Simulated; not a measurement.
# Calculated records

## BaScSnH: relaxing a made-up structure

It takes space group P-6m2 (No. 187, hexagonal). The conventional cell has a = 4.970 Å, b = 4.970 Å, c = 4.542 Å, α = 90.00°, β = 90.00°, γ = 120.00°. Nearest to Ba lie 3 H at 2.87 Å. Nearest to Sn lie 3 Sc at 2.87 Å. Nearest to Sc lie 2 H at 2.27 Å and 3 Sn at 2.87 Å. H has 2 Sc at 2.27 Å and 3 Ba at 2.87 Å nearest. Farther neighbours are not listed.

```
method               : DFT, PBEsol, plane-wave PAW, files of the set soft_1, scalar-relativistic, no spin, cell and ions relaxed at zero pressure; PAW set soft_1 (and 1 further level or step)
program              : unnamed code
settings of one run  : cutoff 420 eV, 7×7×5 k-mesh, Fermi-Dirac occupations, smearing width 0.05 eV, PAW set soft 1
cost                 : 2 runs, 26 s in all on 4 threads of Arm Neoverse V2, shared host (the runs of this entry)
notes                : Bands cross the Fermi level, so it is a metal or semimetal at this level. Spin-orbit coupling is left out, which can matter for elements this heavy.
space group, relaxed : P-6m2
conventional cell    : a = 4.970, b = 4.970, c = 4.542 Å; α = 90.0°, β = 90.0°, γ = 120.0°
volume per atom      : 24.29 Å³ (guess 23.73)
```

BaScSnH relaxes to P-6m2 with a = 4.970, b = 4.970 and c = 4.542 Å. The guessed volume was 2 % too small.

[Logs are printed without paths, hosts, clocks, repeated set-up lines and the standing remarks that a program may print on its own settings, such as how far it seeks lower states.]

[Hosts, paths, dates, database ids (printed as entryN), source tags and the programs' standing remarks are cut or masked in the printed files.]
